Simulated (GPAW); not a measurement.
Entries from a set of simulations; values are calculated unless marked as measured.

Work function of Mg/Rh(110) at several levels. The cell holds 6 atoms: 5 Rh and 1 Mg. Its edges and angles: a = 3.800 Å, b = 2.687 Å, c = 26.346 Å, α = 90.0°, β = 90.0°, γ = 90.0°. Vacuum lies along c. The calculation used GPAW, PAW setups; slab in vacuum (and 2 further levels or steps) in GPAW 26.7.0, with mode pw, cutoff 400 eV, PBE, k mesh (8, 12), fermi-dirac smearing, smearing width 0.1 eV, nbands 200, dipole on, probe 6.8 Å in one of its runs. The work function, upper and lower face is 3.834 and 4.567 eV. The dipole along the normal is 0.0413 e Å. It took 10 runs, 5.4 h in all on 1 thread of Arm Neoverse V1, shared host (the runs of this entry). With plane waves and PBE the work function is 3.83 eV on the upper face and 4.57 eV on the lower. The two faces differ by 0.73 eV, the step that the slab's dipole makes (e p/(ε0 A) gives 0.73 eV), so the dipole layer is needed. The in-plane lattice was kept as typed, which isn't the functional's own and leaves some strain; spin-orbit coupling and temperature are left out.

```
Rh Mg
1.0
     3.80000    0.00000    0.00000
     0.00000    2.68701    0.00000
     0.00000    0.00000   26.34551
Rh Mg
5 1
Direct
  0.00000 0.00000 0.34161
  0.50000 0.50000 0.39261
  0.00000 0.00000 0.44361
  0.50000 0.50000 0.49893
  0.00000 0.00000 0.54615
  0.00000 0.00000 0.64330
```

[Logs are printed without paths, hosts, clocks, repeated set-up lines and the standing remarks that a program may print on its own settings, such as how far it seeks lower states.]

[Hosts, paths, dates, database ids (printed as entryN), source tags and the programs' standing remarks are cut or masked in the printed files.]
